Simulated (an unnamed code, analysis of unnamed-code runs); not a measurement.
# H3 (N-V-N) centre in diamond: zero-phonon line against experiment, part 2 of 3

Aim: the zero-phonon line of the H3 (N-V-N) centre in diamond, to be set beside the measurement. Set-up: r2SCAN, 216-site cell, r2SCAN lattice, 500 eV, k: the zone centre alone. The model is a cell of 216 host atoms with 1 site emptied, N put on another atom's site and N put on another atom's site. The excitation energy is a difference of total energies with one electron moved up within one spin channel. A meta-GGA costs about twice a GGA and mends lattice constants and part of the gap.

unnamed code; r2SCAN, 216-site cell, r2SCAN lattice, 500 eV, k: the zone centre alone.

So far: The structure; Relaxation, charge 0.

### Step 3. Ground state

Both spins' levels are needed to pick the two between which the electron moves, so the ground state is solved with empty bands.

This step: plane-wave PAW DFT, r2SCAN; single point of a defect supercell.

ground/input.yaml

```yaml
crystal:
  lattice:
    - [10.68081151, 0.0, 0.0]
    - [0.0, 10.68081151, 0.0]
    - [0.0, 0.0, 10.68081151]
  atoms:
    - { symbol: C, position: [-0.000145434, 0.000244389, 0.166599152] }
    - { symbol: C, position: [-0.000142936, 0.166661231, 0.000184038] }
    - { symbol: C, position: [0.166595817, -4.72e-07, -6.287e-05] }
    - { symbol: C, position: [0.166798895, 0.167114105, 0.167053833] }
    - { symbol: C, position: [0.083361523, 0.083715981, 0.250071893] }
    - { symbol: C, position: [0.083365606, 0.250132667, 0.083654828] }
    - { symbol: C, position: [0.249976085, 0.083638529, 0.083576672] }
    - { symbol: C, position: [0.250421945, 0.250872058, 0.250810209] }
    - { symbol: C, position: [-0.000214158, -1.174e-06, 0.499936634] }
    - { symbol: C, position: [0.000100671, 0.166945473, 0.333393244] }
    - { symbol: C, position: [0.16667202, 0.000553327, 0.333234151] }
    - { symbol: C, position: [0.166141671, 0.166203866, 0.500359466] }
    - { symbol: C, position: [0.083090324, 0.082826821, 0.583421083] }
    - { symbol: C, position: [0.083673818, 0.250262976, 0.417000875] }
    - { symbol: C, position: [0.250097196, 0.083785752, 0.416978442] }
    - { symbol: C, position: [0.248481779, 0.248846306, 0.583975275] }
    - { symbol: C, position: [-0.000144641, -0.000246644, 0.833274712] }
    - { symbol: C, position: [-0.000129839, 0.166181593, 0.666895245] }
    - { symbol: C, position: [0.166673159, -0.000554607, 0.666642181] }
    - { symbol: C, position: [0.166512842, 0.166288474, 0.833647408] }
    - { symbol: C, position: [0.083179813, 0.08317053, 0.91676632] }
    - { symbol: C, position: [0.082886042, 0.249486183, 0.750451157] }
    - { symbol: C, position: [0.249789551, 0.082666215, 0.750174654] }
    - { symbol: C, position: [0.249790606, 0.249762593, 0.917269937] }
    - { symbol: C, position: [0.000103074, 0.333454548, 0.166884813] }
    - { symbol: C, position: [-0.000213639, 0.499999074, -6.2399e-05] }
    - { symbol: C, position: [0.166673565, 0.333296943, 0.000491249] }
    - { symbol: C, position: [0.1661454, 0.500420123, 0.166140758] }
    - { symbol: C, position: [0.083676559, 0.417061471, 0.250198791] }
    - { symbol: C, position: [0.083087137, 0.583482077, 0.082763602] }
[... 77 lines left out ...]
    - { symbol: "N", position: [0.409141966, 0.409146521, 0.590792653] }
    - { symbol: "N", position: [0.409152793, 0.590843878, 0.409084748] }
[... 98 lines left out ...]
    - { symbol: C, position: [0.666629636, 0.665908042, 0.832465396] }
    - { symbol: C, position: [0.666631413, 0.832529971, 0.665846365] }
    - { symbol: C, position: [0.833607614, 0.666427872, 0.666365703] }
    - { symbol: C, position: [0.833167483, 0.833100188, 0.83304082] }
    - { symbol: C, position: [0.749791398, 0.749822803, 0.916271751] }
    - { symbol: C, position: [0.749794814, 0.91633367, 0.74976065] }
    - { symbol: C, position: [0.916825307, 0.749855381, 0.749790977] }
    - { symbol: C, position: [0.916509089, 0.916569446, 0.916502803] }
basis:
  ecutwfc: 500
  xc_grid: 2
hamiltonian:
  xc: r2scan
kpoints:
  mp_grid: { grid: [1, 1, 1] }
magnetization:
  spin_polarized: true
  initial_magnetization: 0
  spin_locking: { lock_magnetization: hard }
scf:
  occupations: { method: fermi_dirac, width: 0.01 }
  max_iter: 120
  n_extra_bands: 20
  lower_state_search: "off"
output:
  forces: true
  eigenvalues: true
  eigenstates: { localisation: true }
checkpoint:
  read: "../relax.run"
  write: "../ground.run"
  compress: false
  write_wavefunctions: true
  write_every: 100000
```

Command:

```console
dft run input.yaml --threads 32 --pin off --max-ram 84787MiB --backend cuda --events-out ev --progress --plain --runs-dir out --max-vram 78GiB
```

Numbers of over 12 decimals in the logs are rounded to 6 here.

The log of the run:

```text
[...]
Warning: the atoms were moved onto the symmetric positions of the space group found under crystal.symmetry.tolerance 1.0e-5 (fractional; [...]
Warning: checkpoint.read: the run can stay near the saved state's solution: 175 site(s) moved relative to the saved geometry (max |Δs| = 7.437e-6 fractional); [...]
[...]
device memory: the entry about to start is reckoned to put 8.0 GiB on a device that reports 168.2 GiB free (of which the cap on the GPU budget leaves the run 78.0 GiB)
GPU FFT provider: cuFFT
GPU libraries: cuBLAS 13.8.1, cuFFT 12.4.0, cuSOLVER 12.3.2
GPU matrix products: emulated (plane waves: as basis.precision tells), large ones in fixed point in workspaces of 1.00 GiB
Crystal: 215 atoms, lattice volume = 1218.464 Å³
Basis set: ecut = 500 eV, 31103 PW (Γ), exchange–correlation on 160×160×160 points (8 copies of the dense FFT grid, shifted against one another)
Bands: 451, of which v1, the nominal top of the filled ones, is band 431 counted from 1 (430 counted from 0)
Symmetry: 4 space group operations
[...]
k-points: 1
[...]
GPU buffer pool allocated for 512000 grid points (all kernels)
GPU transforms: local potential and band sums: pruned to the plane-wave sphere, on 80×80×80
[...]
SCF iter   3: F=-54343.708420 eV  HF=-54343.708420 eV  |Δ(HF+E_count)|=   1.09e-8  Δρ=1.80e-7 (↑1.80e-7 ↓1.80e-7)  dr2=9.38e-10  dr2_τ=8.86e-11  dr2_m=0.00e0  M=0.000 μB ∫|m|=0.000 μB  Hψ=1338
SCF 1 converged in 3 iterations: F = -54343.708420 eV  dr2 = 9.38e-10
[...]
SCF converged after 3 iterations
Magnetization: 0.0000 μB (431.0000 up, 431.0000 down)
Absolute magnetization: 0.0000 μB (∫|ρ↑−ρ↓|)
[...]
Per-site moments (μB) at R_I (Å): [(0.0, 0.635322), (0.0, 0.635322), (0.0, 0.635306), [... 12 left out ...]
Free energy (F): -54343.708420 eV
[...]
Internal energy: -54343.708420 eV  (E = F + TS)
E sigma→0 (E₀):  -54343.708420 eV
Fermi energy:    14.666071 (↑ 14.666071, ↓ 14.666071) eV
[...]
--- Forces (eV/Å), atoms counted from 1 ---
  atom   1  C      0.00031417    -0.00053894    -0.00021676
  atom   2  C      0.00031417    -0.00021676    -0.00053894
  [... 4 atoms left out ...]
  [... 209 more lines of this table ...]
  max |Σ_I F_I| component: 3.23e-3 eV/Å
--- Band table (eV) ---
[...]
```

Run time: 2.5 s. Hardware: 1 × NVIDIA GB200 with 32 threads of Arm Neoverse V2, shared host; peak memory 1.4 GiB; 14 s of CPU time.

Reading the cycles: dr2 is the Hartree energy of the density residual (eV), the measure of convergence; HF is the Harris–Foulkes estimate of the energy, which meets the free energy F at convergence.

Numbers from this step:

```
free energy        : -54343.7084 eV
spin contamination : 0
```

From eigenstates.tsv, first k-point; energies on the run's zero. The participation number counts the atoms that a state is spread over, of 215; bands count from 0.

```csv
spin,band,energy (eV),occupation,participation,largest share on,share
down,425,11.830,1.00,144.0,C180,0.01
down,426,12.761,1.00,23.3,N108,0.14
down,427,13.040,1.00,130.0,C110,0.04
down,428,13.126,1.00,197.4,C110,0.01
down,429,13.517,1.00,31.0,N108,0.12
down,430,13.993,1.00,15.4,C110,0.15
down,431,15.339,0.00,5.7,C110,0.29
down,432,17.652,0.00,199.6,C105,0.01
down,433,17.671,0.00,199.0,C35,0.01
down,434,17.680,0.00,202.5,C1,0.01
down,435,17.722,0.00,200.5,C75,0.01
up,425,11.830,1.00,144.0,C180,0.01
up,426,12.761,1.00,23.3,N108,0.14
up,427,13.040,1.00,130.0,C110,0.04
up,428,13.126,1.00,197.4,C110,0.01
up,429,13.517,1.00,31.0,N108,0.12
up,430,13.993,1.00,15.4,C110,0.15
up,431,15.339,0.00,5.7,C110,0.29
up,432,17.652,0.00,199.6,C105,0.01
up,433,17.671,0.00,199.0,C35,0.01
up,434,17.680,0.00,202.5,C1,0.01
up,435,17.722,0.00,200.5,C75,0.01
```

Under r2SCAN at the zone centre alone, the highest filled state is spread over 15 of 215 atoms, and the lowest empty one, 1.35 eV above it, is spread over 6 of 215 atoms.

### Step 4. Excited state at the ground state's structure

One electron is moved to the upper level and held there by its overlap; at the ground state's structure the energy difference is the vertical absorption.

This step: plane-wave PAW DFT, r2SCAN; single point of a defect supercell.

excited/input.yaml, as its differences from ground/input.yaml of step 3:

```diff
@@ -60,4 +60,9 @@
 scf:
-  occupations: { method: fermi_dirac, width: 0.01 }
-  max_iter: 120
+  occupations:
+    method: fermi_dirac
+    width: 0.01
+    excite:
+      from: { channel: up, k: 0, band: v1, track: overlap }
+      to: { channel: up, k: 0, band: c1, track: overlap }
+  max_iter: 150
   n_extra_bands: 20
@@ -66,7 +71,5 @@
   forces: true
-  eigenvalues: true
-  eigenstates: { localisation: true }
 checkpoint:
-  read: "../relax.run"
-  write: "../ground.run"
+  read: "../ground.run"
+  write: "../excited.run"
   compress: false
```

The log of the run:

```text
[...]
GPU FFT provider: cuFFT
GPU libraries: cuBLAS 13.8.1, cuFFT 12.4.0, cuSOLVER 12.3.2
[...]
Crystal: 215 atoms, lattice volume = 1218.464 Å³
Basis set: ecut = 500 eV, 31103 PW (Γ), exchange–correlation on 160×160×160 points (8 copies of the dense FFT grid, shifted against one another)
Bands: 451, of which v1, the nominal top of the filled ones, is band 431 counted from 1 (430 counted from 0)
Symmetry: 4 space group operations
[...]
k-points: 1
Excitation: hole v1 ↑ at k 0, (0, 0, 0); particle c1 ↑ at k 0, (0, 0, 0); 1.000000e0 electrons a cell; the bands as a deck names them, k counted from 0 among the points solved; in brackets its point in fractional reciprocal coordinates
[...]
GPU buffer pool allocated for 512000 grid points (all kernels)
[...]
the last check of whether an eigenvalue changes by more than its tolerance under the output density was not made (delta_scf_excitation)
Magnetization: 0.0000 μB (431.0000 up, 431.0000 down)
Absolute magnetization: 1.2707 μB (∫|ρ↑−ρ↓|, with the PAW one-centre terms)
[...]
Per-site moments (μB) at R_I (Å): [(-0.000417641, 0.635322), (-0.000417641, 0.635322), (-0.0002454, 0.635306), [... 6 left out ...]
Free energy (F): -54342.435382 eV
[...]
Internal energy: -54342.435382 eV  (E = F + TS)
E sigma→0 (E₀):  -54342.435382 eV
Fermi energy:    15.208152 (↑ 15.557392, ↓ 15.208152) eV  (of the remaining states, beside the excitation)
[...]
--- Forces (eV/Å), atoms counted from 1 ---
  atom   1  C      0.00604709    -0.00028478     0.00760083
  atom   2  C      0.00604709     0.00760083    -0.00028478
  [... 4 atoms left out ...]
  [... 209 more lines of this table ...]
  max |Σ_I F_I| component: 2.17e-4 eV/Å
--- Band table (eV) ---
[...]
[key lines of the parts left out:]
Converged-ψ floor refinement (derivative, response, wavefunction or occupation consumer): ⟨swp⟩=1.0  Hψ=1804  notcnv=0
SCF converged after 11 iterations
```

It took 2.5 s on 1 × NVIDIA GB200 with 32 threads; peak memory 1.7 GiB.

This step gave:

```yaml
free_energy: -54342.4354 eV
integral_of_the_absolute_spin_density: 1.271 μB
spin_contamination: 1.003
```

### Step 5. Triplet at the ground state's structure

The moved electron gives a determinant that is half singlet and half triplet; the triplet's energy lets the singlet be extracted.

This step: plane-wave PAW DFT, r2SCAN; single point of a defect supercell.

triplet/input.yaml, as its differences from excited/input.yaml of step 4:

```diff
@@ -57,12 +57,7 @@
   spin_polarized: true
-  initial_magnetization: 0
+  initial_magnetization: 2
   spin_locking: { lock_magnetization: hard }
 scf:
-  occupations:
-    method: fermi_dirac
-    width: 0.01
-    excite:
-      from: { channel: up, k: 0, band: v1, track: overlap }
-      to: { channel: up, k: 0, band: c1, track: overlap }
-  max_iter: 150
+  occupations: { method: fermi_dirac, width: 0.01 }
+  max_iter: 120
   n_extra_bands: 20
@@ -73,5 +68 @@
   read: "../ground.run"
-  write: "../excited.run"
-  compress: false
-  write_wavefunctions: true
-  write_every: 100000
```

The log of the run:

```text
[...]
Warning: the band count 452 (scf.n_extra_bands) hosts the net moment |M| = 2.0000 μB (N_el = 862) but caps the reachable moment at 2·n_bands − N_el = 42.0000 μB, below the 647 bands that the automatic rule leaves for it — a moment growing past the seed, or [...]
Warning: This run holds its total moment fixed (magnetization.spin_locking.lock_magnetization: hard) and mixes its density by anderson or broyden (scf.mixing.algorithm, typed or taken by auto). [...]
Warning: checkpoint.read: spin seed differs: saved <digest>, current <digest>; [...]
[...]
GPU FFT provider: cuFFT
GPU libraries: cuBLAS 13.8.1, cuFFT 12.4.0, cuSOLVER 12.3.2
[...]
Crystal: 215 atoms, lattice volume = 1218.464 Å³
Basis set: ecut = 500 eV, 31103 PW (Γ), exchange–correlation on 160×160×160 points (8 copies of the dense FFT grid, shifted against one another)
[...]
SCF 1 converged in 13 iterations: F = -54343.347836 eV  dr2 = 2.18e-8
[...]
this state was not tested for a lower state beside it, because the mixer in use, unlike msr1, does not test its closes by its own steps (another_mixer; see scf.mixing.algorithm and scf.lower_state_search)
SCF converged after 13 iterations
Magnetization: 2.0000 μB (432.0000 up, 430.0000 down)
Absolute magnetization: 2.3817 μB (∫|ρ↑−ρ↓|, with the PAW one-centre terms)
[...]
Per-site moments (μB) at R_I (Å): [(3.9591753436672854e-5, 0.635322), (3.959175343669311e-5, 0.635322), (4.045845471066723e-5, 0.635306), [... 6 left out ...]
Free energy (F): -54343.347836 eV
[...]
Internal energy: -54343.347836 eV  (E = F + TS)
E sigma→0 (E₀):  -54343.347836 eV
Fermi energy:    14.737169 (↑ 15.987193, ↓ 14.305739) eV
[...]
--- Forces (eV/Å), atoms counted from 1 ---
  atom   1  C      0.00817243    -0.00212538     0.00035142
  atom   2  C      0.00817243     0.00035142    -0.00212538
  [... 4 atoms left out ...]
  [... 209 more lines of this table ...]
  max |Σ_I F_I| component: 4.61e-3 eV/Å
```

Elapsed: 2.4 s, on 1 × NVIDIA GB200 with 32 threads; peak memory 1.5 GiB; 6.2 s of CPU time.

Numbers from this step:

- free energy: -54343.3478 eV
- total moment: 2 μB
- integral of the absolute spin density: 2.382 μB
- spin contamination: 0.01286

Between step 4 and this run (moment held 2 μB) the value for the integral of the absolute spin density moves from 1.27 μB to 2.38 μB (+87 %).

### Step 6. Relaxation in the excited state

The zero-phonon line joins two minima, so the atoms are relaxed with the electron held in the upper level.

This step: plane-wave PAW DFT, r2SCAN; Delta-SCF with one electron moved between two levels, relaxation of all atoms.

excited_relax/input.yaml, as its differences from triplet/input.yaml of step 5:

```diff
@@ -57,7 +57,12 @@
   spin_polarized: true
-  initial_magnetization: 2
+  initial_magnetization: 0
   spin_locking: { lock_magnetization: hard }
 scf:
-  occupations: { method: fermi_dirac, width: 0.01 }
-  max_iter: 120
+  occupations:
+    method: fermi_dirac
+    width: 0.01
+    excite:
+      from: { channel: up, k: 0, band: v1, track: overlap }
+      to: { channel: up, k: 0, band: c1, track: overlap }
+  max_iter: 150
   n_extra_bands: 20
@@ -68 +73,9 @@
   read: "../ground.run"
+  write: "../excited_relax.run"
+  compress: false
+  write_wavefunctions: true
+  write_every: 100000
+relax:
+  f_tol: 0.02
+  max_steps: 50
+  escape_saddle: false
```

The log of the run:

```text
[...]
Crystal: 215 atoms, lattice volume = 1218.464 Å³
Basis set: ecut = 500 eV, 31103 PW (Γ), exchange–correlation on 160×160×160 points (8 copies of the dense FFT grid, shifted against one another)
Bands: 451, of which v1, the nominal top of the filled ones, is band 431 counted from 1 (430 counted from 0)
Symmetry: 4 space group operations
[...]
k-points: 1
[...]
SCF iter   4: F=—  HF=-54342.396048 eV  |Δ(HF+E_count)|=   3.44e-2  Δρ=1.86e-3 (↑1.86e-3 ↓1.27e-3)  dr2=3.12e-2  dr2_τ=2.66e-3  dr2_m=1.86e-2  M=0.000 μB ∫|m|=1.073 μB  Hψ=1893
[...]
SCF iter  11: F=-54342.435382 eV  HF=-54342.435382 eV  |Δ(HF+E_count)|=   1.53e-8  Δρ=3.29e-7 (↑2.18e-7 ↓3.29e-7)  dr2=8.49e-10  dr2_τ=9.91e-11  dr2_m=6.36e-10  M=0.000 μB ∫|m|=1.266 μB  Hψ=2802
[...]
Magnetization: 0.0000 μB (431.0000 up, 431.0000 down)
Absolute magnetization: 1.0441 μB (∫|ρ↑−ρ↓|, with the PAW one-centre terms)
[...]
Per-site moments (μB) at R_I (Å): [(-0.000224913, 0.635654), (-0.000224913, 0.635654), (-0.000108499, 0.635602), [... 6 left out ...]
Free energy (F): -54342.753760 eV
[...]
Internal energy: -54342.753760 eV  (E = F + TS)
E sigma→0 (E₀):  -54342.753760 eV
[...]
--- Forces (eV/Å), atoms counted from 1 ---
  atom   1  C      0.00366991     0.00014443     0.00001195
  atom   2  C      0.00366991     0.00001195     0.00014443
  [... 4 atoms left out ...]
  [... 209 more lines of this table ...]
  max |Σ_I F_I| component: 6.33e-4 eV/Å
--- Band table (eV) ---
[...]
--- Relaxed structure (5 steps of the walk, 5 accepted, 0 SCFs on fresh bases) ---
  F+E_penalty+E_count = -54342.75376039 eV   max|allowed force component| = 1.667e-2 eV/Å
  atoms:
    - { symbol: C, position: [-0.000140, 0.000103, 0.166638] }
    - { symbol: C, position: [-0.000140, 0.166701, 3.993307650096757e-5] }
    [... 4 atoms left out ...]
  [... 209 more lines of this table ...]
[key lines of the parts left out:]
SCF converged after 6 iterations
```

Run time: 7.3 s. Hardware: 1 × NVIDIA GB200 with 32 threads; peak memory 1.7 GiB; 30 s of CPU time.

(Part 2 of 3 ends here.)

[Logs are printed without paths, hosts, clocks, repeated set-up lines and the standing remarks that a program may print on its own settings, such as how far it seeks lower states.]

[Hosts, paths, dates, database ids (printed as entryN), source tags and the programs' standing remarks are cut or masked in the printed files.]

[For some hosts the program warned that the k-mesh of the response run may be too coarse for force constants and the static dielectric constant; such warnings are not shown here.]
